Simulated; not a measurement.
# Photoemission of the MXene Ta2N1

Aim: core-level components, unfolded bands and work function of the MXene Ta2N1. Spin–orbit coupling is left out of the bands throughout.

Calculated with an electronic-structure code; DFT, PBEsol, plane-wave PAW, default files, scalar-relativistic.

## 1. Set-up

The cell holds 12 atoms: 8 Ta and 4 N. Cell: a = 6.240 Å, b = 6.240 Å, c = 17.400 Å, α = 90.0°, β = 90.0°, γ = 120.0°. It derives from Ta2N1. How the cell was made: MXene sheet; termination: bare; lattice typed at the start. Regions: L1, 4 atoms (4 Ta); L2, 4 atoms (4 N); L3, 4 atoms (4 Ta). Vacuum lies along c.

Coordinates:

```xyz
12
Lattice="6.2400 0.0000 0.0000 -3.1200 5.4040 0.0000 0.0000 0.0000 17.4000" Properties=species:S:1:pos:R:3
Ta    0.0000    3.6027    9.9000
Ta    1.5600    0.9007    9.9000
Ta    3.1200    3.6027    9.9000
Ta    4.6800    0.9007    9.9000
N     0.0000    1.8013    8.7000
N    -1.5600    4.5033    8.7000
N     3.1200    1.8013    8.7000
N     1.5600    4.5033    8.7000
Ta    0.0000    0.0000    7.5000
Ta   -1.5600    2.7020    7.5000
Ta    3.1200    0.0000    7.5000
Ta    1.5600    2.7020    7.5000
```

## 2. Relaxing the atoms

Levels and vacuum steps follow bond lengths, so the atoms are relaxed first.

input.yaml reads:

```yaml
crystal:
  lattice:
    - [6.24, 0.0, 0.0]
    - [-3.12, 5.4039985196, 0.0]
    - [0.0, 0.0, 17.4]
  atoms:
    - { symbol: Ta, position: [0.333333333, 0.666666667, 0.568965517], spin: 0.6 }
    - { symbol: Ta, position: [0.333333333, 0.166666667, 0.568965517], spin: -0.6 }
    - { symbol: Ta, position: [0.833333333, 0.666666667, 0.568965517], spin: 0.6 }
    - { symbol: Ta, position: [0.833333333, 0.166666667, 0.568965517], spin: -0.6 }
    - { symbol: "N", position: [0.166666667, 0.333333333, 0.5] }
    - { symbol: "N", position: [0.166666667, 0.833333333, 0.5] }
    - { symbol: "N", position: [0.666666667, 0.333333333, 0.5] }
    - { symbol: "N", position: [0.666666667, 0.833333333, 0.5] }
    - { symbol: Ta, position: [0.0, 0.0, 0.431034483], spin: 0.6 }
    - { symbol: Ta, position: [0.0, 0.5, 0.431034483], spin: -0.6 }
    - { symbol: Ta, position: [0.5, 0.0, 0.431034483], spin: 0.6 }
    - { symbol: Ta, position: [0.5, 0.5, 0.431034483], spin: -0.6 }
magnetization:
  spin_polarized: true
kpoints:
  mp_grid: { grid: [6, 6, 1] }
scf:
  occupations: { method: fermi_dirac, width: 0.05 }
  n_extra_bands: 11
hamiltonian:
  xc: pbesol
  pseudopotentials: { kind: paw }
output:
  forces: true
  write_potential: true
  volumetric_format: []
relax:
  f_tol: 0.03
  max_steps: 45
  cell: { fix: [c, alpha, beta] }
```

Run with:

```
$ dft run input.yaml --threads 4 --pin off --max-ram 14336MiB --backend cpu --events-out ev --progress --plain --runs-dir out
```

Numbers of over 12 decimals in the logs are rounded to 6 here.

The program printed:

```text
scf.n_extra_bands = 11 over 62 filled bands (N_el = 124.0): the run solves 73 bands
Engine: dft, aarch64-unknown-linux-gnu
Pseudopotentials: kind: paw
Pseudopotential: Ta, paw, valence charge 13, recommended cutoff 420 eV (normal), Ta.paw
Pseudopotential: N, paw, valence charge 5, recommended cutoff 420 eV (normal), N.paw
Functional definition: PBEsol
  exchange = pbesol_x
  correlation = pbesol_c
Crystal: 12 atoms, lattice volume = 586.745 Å³
Basis set: ecut = 420 eV, 11495 PW (Γ), exchange–correlation on 90×90×240 points (8 copies of the dense FFT grid, shifted against one another)
Bands: 73, of which v1, the nominal top of the filled ones, is band 62 counted from 1 (61 counted from 0)
Symmetry: 8 space group operations
Space group: P2/m (ITA 10), of the structure as read, at distance tolerance 8.4e-5 Å
Magnetic group: BNS 10.49 (UNI 56), of the structure as read, at distance tolerance 8.4e-5 Å
k-points: 13 of 36
Non-local potential: Ta, projectors of the file, l = 0: 3, l = 1: 2, l = 2: 2, l = 3: 1
Non-local potential: N, projectors of the file, l = 0: 2, l = 1: 2, l = 2: 1
PAW form: soft (Blöchl's): semilocal exchange-correlation on the pseudo side does not see the compensation charge
PAW frozen core: Ta, regenerated for the run's functional, and the local potential with it (the file was generated under x = pbe(κ = 0.804, μ = 0.219515), c = pbe(β = 0.066725))
PAW frozen core: N, regenerated for the run's functional, and the local potential with it (the file was generated under x = pbe(κ = 0.804, μ = 0.219515), c = pbe(β = 0.066725))
PAW one-centre angular grid: Ta, 590 points (default); XC on 64 Gauss nodes
PAW one-centre angular grid: N, 110 points (default); XC on 64 Gauss nodes
Initial density: superposition of atomic densities (neutral atoms: chi_scale 0, normalization atom)
Starting moments: Σ|m| = 4.8 μB on 8 of 12 sites
Starting magnetic order: antiferromagnet; a translation exchanges its spin sublattices: spin-degenerate at every k-point
Initial wavefunctions: pseudopotential atomic-orbital guess
Functional: x = pbesol(κ = 0.804, μ = 0.123457), c = pbesol(β = 0.046)
the translation (0, 0.5, 0) carries every atom to within crystal.symmetry.tolerance of an atom of its element with the starting moment reversed, but both spin channels are solved: the dense FFT box has an odd point count along it
SCF iter   1: F=—  HF=-79972.554685 eV  |F-HF|=—  |Δ(HF+E_count)|=         —  Δρ=3.05e-2 (↑3.05e-2 ↓3.05e-2)  dr2=4.44e1  dr2_m=1.64e-1  M=0.000 μB ∫|m|=1.668 μB  β_m=0.30  ethr=3.10e-3  ⟨swp⟩=11.0  Hψ=9601  notcnv=0  defer=3
Mixer restart at iter 1: flushing history
preconditioner: auto → LDOS  [metal: Δε(μ)=0.043 eV  Ē_g=6.173 eV  σ=0.050 eV  W_gap=0.21  n_scr=82 (ndim 8)  ℏωp=11.1 eV  f_vac=0.598  D(μ)=7.69/eV (n_scr^D=38)]
spin=Collinear: LDOS preconditioning applied to the charge; magnetization (m = ρ↑ − ρ↓) channel mixes plain (no charge-response kernel on spin).
SCF iter   2: F=—  HF=-79966.245214 eV  |F-HF|=—  |Δ(HF+E_count)|=    6.31e0  Δρ=1.76e-2 (↑1.76e-2 ↓1.76e-2)  dr2=1.41e1  dr2_m=1.02e-1  M=0.000 μB ∫|m|=1.409 μB  β_m=0.50  ethr=3.10e-3  ⟨swp⟩=4.0  Hψ=3498  notcnv=0  defer=34
SCF iter   3: F=—  HF=-79963.429441 eV  |F-HF|=—  |Δ(HF+E_count)|=    2.82e0  Δρ=4.10e-3 (↑4.09e-3 ↓4.10e-3)  dr2=1.65e-1  dr2_m=1.98e-2  M=-0.000 μB ∫|m|=0.816 μB  β_m=0.68  ethr=3.10e-3  ⟨swp⟩=5.5  Hψ=4514  notcnv=0  defer=34
SCF iter   4: F=—  HF=-79963.536468 eV  |F-HF|=—  |Δ(HF+E_count)|=         —  Δρ=1.23e-3 (↑1.23e-3 ↓1.23e-3)  dr2=1.06e-2  dr2_m=5.27e-3  M=-0.000 μB ∫|m|=0.311 μB  β_m=0.68  ethr=1.33e-4  ⟨swp⟩=6.1  Hψ=4752  notcnv=0  defer=18
SCF iter   5: F=—  HF=-79963.539895 eV  |F-HF|=—  |Δ(HF+E_count)|=   3.43e-3  Δρ=5.26e-4 (↑5.26e-4 ↓5.26e-4)  dr2=1.69e-3  dr2_m=1.21e-3  M=-0.000 μB ∫|m|=0.171 μB  β_m=0.84  ethr=8.58e-6  ⟨swp⟩=3.3  Hψ=3904  notcnv=0  defer=16
SCF iter   6: F=—  HF=-79963.541405 eV  |F-HF|=—  |Δ(HF+E_count)|=   1.51e-3  Δρ=1.50e-4 (↑1.50e-4 ↓1.49e-4)  dr2=3.43e-4  dr2_m=7.88e-5  M=-0.000 μB ∫|m|=0.054 μB  β_m=0.80  ethr=1.36e-6  ⟨swp⟩=4.3  Hψ=4855  notcnv=0  defer=16
SCF iter   7: F=—  HF=-79963.541517 eV  |F-HF|=—  |Δ(HF+E_count)|=   1.12e-4  Δρ=6.51e-5 (↑6.49e-5 ↓6.51e-5)  dr2=2.28e-5  dr2_m=1.52e-5  M=-0.000 μB ∫|m|=0.025 μB  β_m=0.84  ethr=2.77e-7  ⟨swp⟩=2.9  Hψ=3478  notcnv=0  defer=16
SCF iter   8: F=—  HF=-79963.541562 eV  |F-HF|=—  |Δ(HF+E_count)|=   4.58e-5  Δρ=1.80e-5 (↑1.77e-5 ↓1.80e-5)  dr2=7.46e-7  dr2_m=1.51e-6  M=-0.000 μB ∫|m|=0.009 μB  β_m=0.92  ethr=1.84e-8  ⟨swp⟩=4.0  Hψ=4309  notcnv=0  defer=16
SCF iter   9: F=—  HF=-79963.541570 eV  |F-HF|=—  |Δ(HF+E_count)|=   7.18e-6  Δρ=4.83e-6 (↑4.83e-6 ↓4.65e-6)  dr2=1.48e-7  dr2_m=8.85e-8  M=-0.000 μB ∫|m|=0.002 μB  β_m=0.91  ethr=6.01e-10  ⟨swp⟩=4.3  Hψ=4651  notcnv=0  defer=16
SCF iter  10: F=—  HF=-79963.541570 eV  |F-HF|=—  |Δ(HF+E_count)|=   4.65e-7  Δρ=1.06e-6 (↑1.03e-6 ↓1.06e-6)  dr2=7.39e-9  dr2_m=4.38e-9  M=0.000 μB ∫|m|=0.000 μB  β_m=0.96  ethr=1.20e-10  ⟨swp⟩=4.3  Hψ=4414  notcnv=0  defer=16
SCF iter  11: F=—  HF=-79963.541570 eV  |F-HF|=—  |Δ(HF+E_count)|=   2.35e-8  Δρ=2.73e-7 (↑2.25e-7 ↓2.73e-7)  dr2=1.95e-9  dr2_m=1.34e-10  M=0.000 μB ∫|m|=0.000 μB  β_m=0.89  ethr=5.96e-12  ⟨swp⟩=4.2  Hψ=4793  notcnv=0  defer=16
SCF iter  12: F=-79963.541570 eV  HF=-79963.541570 eV  |F-HF|=3.20e-10  |Δ(HF+E_count)|=  3.06e-10  Δρ=1.07e-7 (↑1.07e-7 ↓8.73e-8)  dr2=2.05e-10  dr2_m=3.06e-11  M=0.000 μB ∫|m|=0.000 μB  ethr=1.57e-12  ⟨swp⟩=7.7  Hψ=13275  notcnv=0
WARN: the starting moments were not kept: the SCF closed with an absolute magnetisation of 2.4e-5 μB, where they sum to 4.8 μB in size (8 sites). That is at most 0.1 of that sum. Measured as dr2_m measures the in/out step, that magnetisation stands 1.1e-11 eV from none, at or under the dr2_threshold of 1.0e-7 eV: it is no larger than a step whose dr2_m would equal this threshold. The system may hold no moment; this S [...]
SCF 1 converged in 12 iterations: F = -79963.541570 eV  dr2 = 2.05e-10
  greatest PAW one-centre occupation: 1.000 electrons in one spin orbital (limit 2), on the Ta atom at site 10 (counted from 0), in its partial waves of l = 0
relax step   1: F+E_penalty+E_count = -79963.54157010 eV  Δ(F+E_penalty+E_count) = +0.000e0 eV  max|allowed force component| = 1.463e0 eV/Å  Δτ_max = 0.0000 Å  P = -4.545 GPa  Ω = 586.745 Å³  fix = [c, alpha, beta]  reactions: c -3.837 GPa; alpha -0.000 GPa/rad  (12 SCF iters, dr2 threshold 1.00e-7 eV, accepted)
Crystal: 12 atoms, lattice volume = 546.373 Å³
[...]
SCF iter   1: F=—  HF=-79964.141112 eV  |F-HF|=—  |Δ(HF+E_count)|=         —  Δρ=3.52e-5 (↑3.52e-5 ↓3.52e-5)  dr2=4.01e-6  dr2_m=4.03e-12  M=0.000 μB ∫|m|=0.000 μB  β_m=0.65  ethr=4.90e-7  ⟨swp⟩=5.3  Hψ=16054  notcnv=0
preconditioner: auto → Resta (q_TF=auto, 2.117 Å⁻¹)  ε∞=3.8  [insulator: Δε(μ)=0.148 eV  Ē_g=7.215 eV  σ=0.050 eV  W_gap=0.58  n_scr=82 (ndim 8)  ℏωp=12.1 eV  f_vac=0.609  D(μ)=4.96/eV (n_scr^D=24)  ε∞_Penn≈3.8  vacuum switching on, ρ_ref=3.8e-3 e/Å³]
spin=Collinear: Resta preconditioning applied to the charge; magnetization (m = ρ↑ − ρ↓) channel mixes plain (no charge-response kernel on spin).
SCF iter   2: F=—  HF=-79964.141262 eV  |F-HF|=—  |Δ(HF+E_count)|=   1.50e-4  Δρ=1.38e-5 (↑1.38e-5 ↓1.38e-5)  dr2=1.83e-6  dr2_m=9.33e-13  M=0.000 μB ∫|m|=0.000 μB  β_m=0.51  ethr=3.23e-9  ⟨swp⟩=3.4  Hψ=4270  notcnv=0
SCF iter   3: F=—  HF=-79964.141263 eV  |F-HF|=—  |Δ(HF+E_count)|=   4.24e-7  Δρ=7.19e-6 (↑7.19e-6 ↓7.19e-6)  dr2=2.62e-7  dr2_m=4.12e-13  M=-0.000 μB ∫|m|=0.000 μB  β_m=0.54  ethr=1.48e-9  ⟨swp⟩=2.3  Hψ=2672  notcnv=0
SCF iter   4: F=—  HF=-79964.141263 eV  |F-HF|=—  |Δ(HF+E_count)|=   1.46e-7  Δρ=7.81e-7 (↑7.81e-7 ↓7.76e-7)  dr2=7.44e-9  dr2_m=1.61e-13  M=-0.000 μB ∫|m|=0.000 μB  β_m=0.66  ethr=2.12e-10  ⟨swp⟩=2.8  Hψ=3080  notcnv=0
SCF iter   5: F=—  HF=-79964.141263 eV  |F-HF|=—  |Δ(HF+E_count)|=  5.24e-10  Δρ=2.09e-7 (↑2.09e-7 ↓2.04e-7)  dr2=9.80e-10  dr2_m=7.54e-14  M=-0.000 μB ∫|m|=0.000 μB  β_m=0.76  ethr=6.00e-12  ⟨swp⟩=3.3  Hψ=4215  notcnv=0
SCF iter   6: F=—  HF=-79964.141263 eV  |F-HF|=—  |Δ(HF+E_count)|=   1.28e-9  Δρ=5.42e-8 (↑5.30e-8 ↓5.42e-8)  dr2=4.56e-11  dr2_m=5.98e-15  M=-0.000 μB ∫|m|=0.000 μB  β_m=0.81  ethr=1.00e-12  ⟨swp⟩=2.2  Hψ=2753  notcnv=0
SCF iter   7: F=-79964.141263 eV  HF=-79964.141263 eV  |F-HF|=0.00e0  |Δ(HF+E_count)|=  1.46e-11  Δρ=2.49e-8 (↑2.49e-8 ↓2.49e-8)  dr2=1.68e-11  dr2_m=4.59e-16  M=-0.000 μB ∫|m|=0.000 μB  ethr=1.00e-12  ⟨swp⟩=11.0  Hψ=11363  notcnv=0
the starting moments were not kept: the SCF closed with an absolute magnetisation of 1.0e-7 μB, where they sum to 4.8 μB in size (8 sites). That is at most 0.1 of that sum. Measured as dr2_m measures the in/out step, that magnetisation stands 1.9e-16 eV from none, at or under the dr2_threshold of 1.2e-10 eV: it is no larger than a step whose dr2_m would equal this threshold.
SCF 6 converged in 7 iterations: F = -79964.141263 eV  dr2 = 1.68e-11
relax step   6: F+E_penalty+E_count = -79964.14126272 eV  Δ(F+E_penalty+E_count) = +7.708e-3 eV  max|allowed force component| = 2.584e-4 eV/Å  Δτ_max = 0.0000 Å  P = -0.019 GPa  Ω = 567.951 Å³  fix = [c, alpha, beta]  reactions: c +0.001 GPa; alpha +0.000 GPa/rad  stress off target by 2.84e-2 GPa on what of the cell is left free  SCF on the basis re-selected at this cell (its energy is not comparable with the rows above)  (7 SCF iters)
basis re-selected at this cell: Δ(F+E_penalty+E_count) = +7.708e-3 eV, ΔP = -0.023 GPa vs the last step (what re-selecting the basis moved, of the pressure what is left beyond the Pulay correction that the steps carried, after the strain that the cell walked since its last selection, with what the two solves' SCF thresholds leave and, on support functions, any second-order correction that the steps lacked; it is no m [...]
WARN: The output density's exchange-correlation potential varies sharply where the density is thin. Do not read a vacuum level from v_tot or v_xc, or from such a field of the output density. On a cell that repeats whose density bears no net charge and no dipole along the vacuum's axis use v_es (v_loc + v_h of the components); under efield.dipole_correction with no amplitude use v_es + v_field, which holds any externa [...]
SCF converged after 7 iterations
Magnetization: -0.0000 μB (62.0000 up, 62.0000 down)
Absolute magnetization: 0.0000 μB (∫|ρ↑−ρ↓|, with the PAW one-centre terms)
Spin contamination: 0.0000 ħ² per cell (⟨S²⟩ above its minimum at these occupations)
Per-site moments (μB) at R_I (Å): [(3.2713888685810514e-9, 0.871898), (-3.86997503245718e-9, 0.871898), (3.271388876350581e-9, 0.871898), (-3.869975045228691e-9, 0.871898), (7.934649052596672e-10, 0.871898), (1.1128724394760686e-9, 0.871898), (7.934648918931123e-10, 0.871898), (1.1128724202893307e-9, 0.871898), (3.271388933356257e-9, 0.871898), (-3.8699750395025374e-9, 0.871898), (3.2713889501447366e-9, 0.871898), (-3.869975003660682e-9, 0.871898)]
Free energy (F): -79964.141263 eV
Harris-Foulkes:  -79964.141263 eV  (|F-HF|=0.00e0)
Internal energy: -79964.100152 eV  (E = F + TS)
E sigma→0 (E₀):  -79964.120707 eV
Entropy (-TS):   -0.041110 eV (-3.426 meV/atom)
Fermi energy:    2.152721 eV
--- Per-component energies (eV) ---
  E_band       = -2865.712814
  E_kinetic    = 3459.046857
  E_local      = -78096.915232  (includes V_loc(G=0)·N_el)
  E_nonlocal   = 319.367941
  E_hartree    = 37191.323316
  E_xc         = -1970.526916
  E_vxc        = -1929.820991  (∫ρ·V_xc dr)
  E_paw        = -66671.555794  (= ΣΔE_a)
  E_vpaw       = -1000.039183  (= ΣTr[D̂ρ^β])
  E_aug_tail   = 0.001747  (compensation charges beyond the density's cutoff)
  E_ewald      = 25803.336363
  E_core_change = 1.821567  (= ΣΔE_core)
  E_smearing   = -0.041110  (= −TS)
  E_closure    = -0.000000  (closes the sum)
  Σ components = -79964.141263   (vs F -79964.141263, Δ=0.00e0)
--- Forces (eV/Å), atoms counted from 1 ---
  atom   1  Ta    -0.00000000     0.00000005     0.00022846
  atom   2  Ta    -0.00000000    -0.00000027     0.00025837
  atom   3  Ta    -0.00000000     0.00000005     0.00022846
  atom   4  Ta    -0.00000000    -0.00000027     0.00025837
  atom   5  N      0.00000000     0.00000000     0.00000000
  atom   6  N      0.00000000     0.00000000     0.00000000
  atom   7  N      0.00000000     0.00000000     0.00000000
  atom   8  N      0.00000000     0.00000000     0.00000000
  atom   9  Ta     0.00000000    -0.00000005    -0.00022846
  atom  10  Ta     0.00000000     0.00000027    -0.00025837
  atom  11  Ta     0.00000000    -0.00000005    -0.00022846
  atom  12  Ta     0.00000000     0.00000027    -0.00025837
  max |Σ_I F_I| component: 3.47e-18 eV/Å
--- Stress (GPa, compression-positive) ---
       -0.028367      -0.000000       0.000000
       -0.000000      -0.028367      -0.000000
        0.000000      -0.000000       0.000881
  P = ⅓ Tr σ = -0.0186 GPa (-0.186 kbar)
--- Band table (eV; the first three rows and the last of 26) ---
  k-point 0 ↑: bands = [... 58 lower, 1.8096, 1.9786, 1.9786, 1.9786, 3.4457, 3.4457, 3.4457, 3.6047, ... 7 higher]
  k-point 1 ↑: bands = [... 58 lower, 1.6522, 1.6531, 1.7788, 1.7788, 2.9584, 2.9584, 3.0883, 3.3773, ... 7 higher]
  k-point 2 ↑: bands = [... 58 lower, 1.3935, 1.3935, 1.8174, 2.0420, 2.4024, 2.4024, 3.0564, 3.1770, ... 7 higher]
  k-point 12 ↓: bands = [... 58 lower, 1.1752, 1.1979, 1.7327, 1.8554, 2.1900, 2.4705, 2.4754, 3.0142, ... 7 higher]
--- Relaxed structure (5 steps of the walk, 5 accepted, 1 SCFs on fresh bases) ---
  F+E_penalty+E_count = -79964.14126272 eV   max|allowed force component| = 2.584e-4 eV/Å   (the final SCF, on the basis selected at the relaxed cell)
  cell:  # Å, volume = 567.9512 Å³
    - [6.139254, 0.0, 0]
    - [-3.069627, 5.316750, 0]
    - [0, 0, 17.4]
  atoms:
    - { symbol: Ta, position: [0.333333, 0.666667, 0.566200] }
    - { symbol: Ta, position: [0.333333, 0.166667, 0.566200] }
    - { symbol: Ta, position: [0.833333, 0.666667, 0.566200] }
    - { symbol: Ta, position: [0.833333, 0.166667, 0.566200] }
    - { symbol: N, position: [0.166667, 0.333333, 0.5] }
    - { symbol: N, position: [0.166667, 0.833333, 0.5] }
    - { symbol: N, position: [0.666667, 0.333333, 0.5] }
    - { symbol: N, position: [0.666667, 0.833333, 0.5] }
    - { symbol: Ta, position: [-1.9501195997870414e-8, -3.900239198880193e-8, 0.433800] }
    - { symbol: Ta, position: [1.744115962765136e-8, 0.500000, 0.433800] }
    - { symbol: Ta, position: [0.500000, -3.900239198880193e-8, 0.433800] }
    - { symbol: Ta, position: [0.500000, 0.500000, 0.433800] }
```

It took 1.8 min on 4 threads of Arm Neoverse V2, shared host; peak memory 1.8 GiB.

Step by step:

```
step  energy less that of the first step (eV)  largest force component (eV/Å)  pressure (GPa)  volume (Å³)
   1                                   0.0000                          1.4633           -4.55       586.74
   2                                  -0.3270                          0.7176            3.67       546.37
   3                                  -0.5989                          0.0214           -0.31       571.80
   4                                  -0.6066                          0.0045           -0.09       568.86
   5                                  -0.6074                          0.0003            0.00       567.95
  6*                                  -0.5997                          0.0003           -0.02       567.95
```

Relaxation steps marked * repeat the geometry before them on a plane-wave basis chosen anew for their cell, so energy and pressure can jump there.

The run keeps the 8 symmetry operations that it works with, so distortions that break them were not tested.

```
cell as run  before  after  change
      a (Å)   6.240  6.139  -1.6 %
      b (Å)   6.240  6.139  -1.6 %
```

The atoms that moved most (Å, along periodic axes as changes of fractional coordinates times the final cell, across vacuum about the mean position):

```
atom     dx     dy      dz  length
 Ta2  0.000  0.000  -0.048   0.048
 Ta4  0.000  0.000  -0.048   0.048
Ta12  0.000  0.000   0.048   0.048
Ta10  0.000  0.000   0.048   0.048
Ta11  0.000  0.000   0.048   0.048
 Ta9  0.000  0.000   0.048   0.048
 Ta1  0.000  0.000  -0.048   0.048
 Ta3  0.000  0.000  -0.048   0.048
```

The relaxed structure:

```cif
data_structure
_symmetry_space_group_name_H-M 'P 1'
_symmetry_Int_Tables_number 1
_cell_length_a 6.1393
_cell_length_b 6.1393
_cell_length_c 17.4000
_cell_angle_alpha 90.000
_cell_angle_beta 90.000
_cell_angle_gamma 120.000
_cell_volume 567.95
loop_
_atom_site_label
_atom_site_type_symbol
_atom_site_fract_x
_atom_site_fract_y
_atom_site_fract_z
_atom_site_occupancy
Ta1 Ta 0.33333 0.66667 0.56620 1
Ta2 Ta 0.33333 0.16667 0.56620 1
Ta3 Ta 0.83333 0.66667 0.56620 1
Ta4 Ta 0.83333 0.16667 0.56620 1
N5 N 0.16667 0.33333 0.50000 1
N6 N 0.16667 0.83333 0.50000 1
N7 N 0.66667 0.33333 0.50000 1
N8 N 0.66667 0.83333 0.50000 1
Ta9 Ta 0.00000 0.00000 0.43380 1
Ta10 Ta 0.00000 0.50000 0.43380 1
Ta11 Ta 0.50000 0.00000 0.43380 1
Ta12 Ta 0.50000 0.50000 0.43380 1
```

Numbers from this step:

```yaml
free_energy: -79964.1413 eV
energy_at_zero_smearing: -79964.1207 eV
smearing_term_ts: 0.04111 eV
fermi_energy: 2.153 eV
symmetry_operations: 8
pressure: -0.01862 GPa
work_function_upper_face: 4.889 eV
work_function_lower_face: 4.889 eV
```

The relaxation ends with a largest force component of 2.6e-4 eV/Å. No moment survives the cycle: this start ends non-magnetic.

(Part 1 of 3 ends here.)

[Logs are printed without paths, hosts, clocks, repeated set-up lines and the standing remarks that a program may print on its own settings, such as how far it seeks lower states.]

[Hosts, paths, dates, database ids (printed as entryN), source tags and the programs' standing remarks are cut or masked in the printed files.]

[Maps of the electrostatic potential energy from the program leave out the sawtooth potential of an applied field or a dipole correction, so their vacuum need not be flat; work functions include it.]
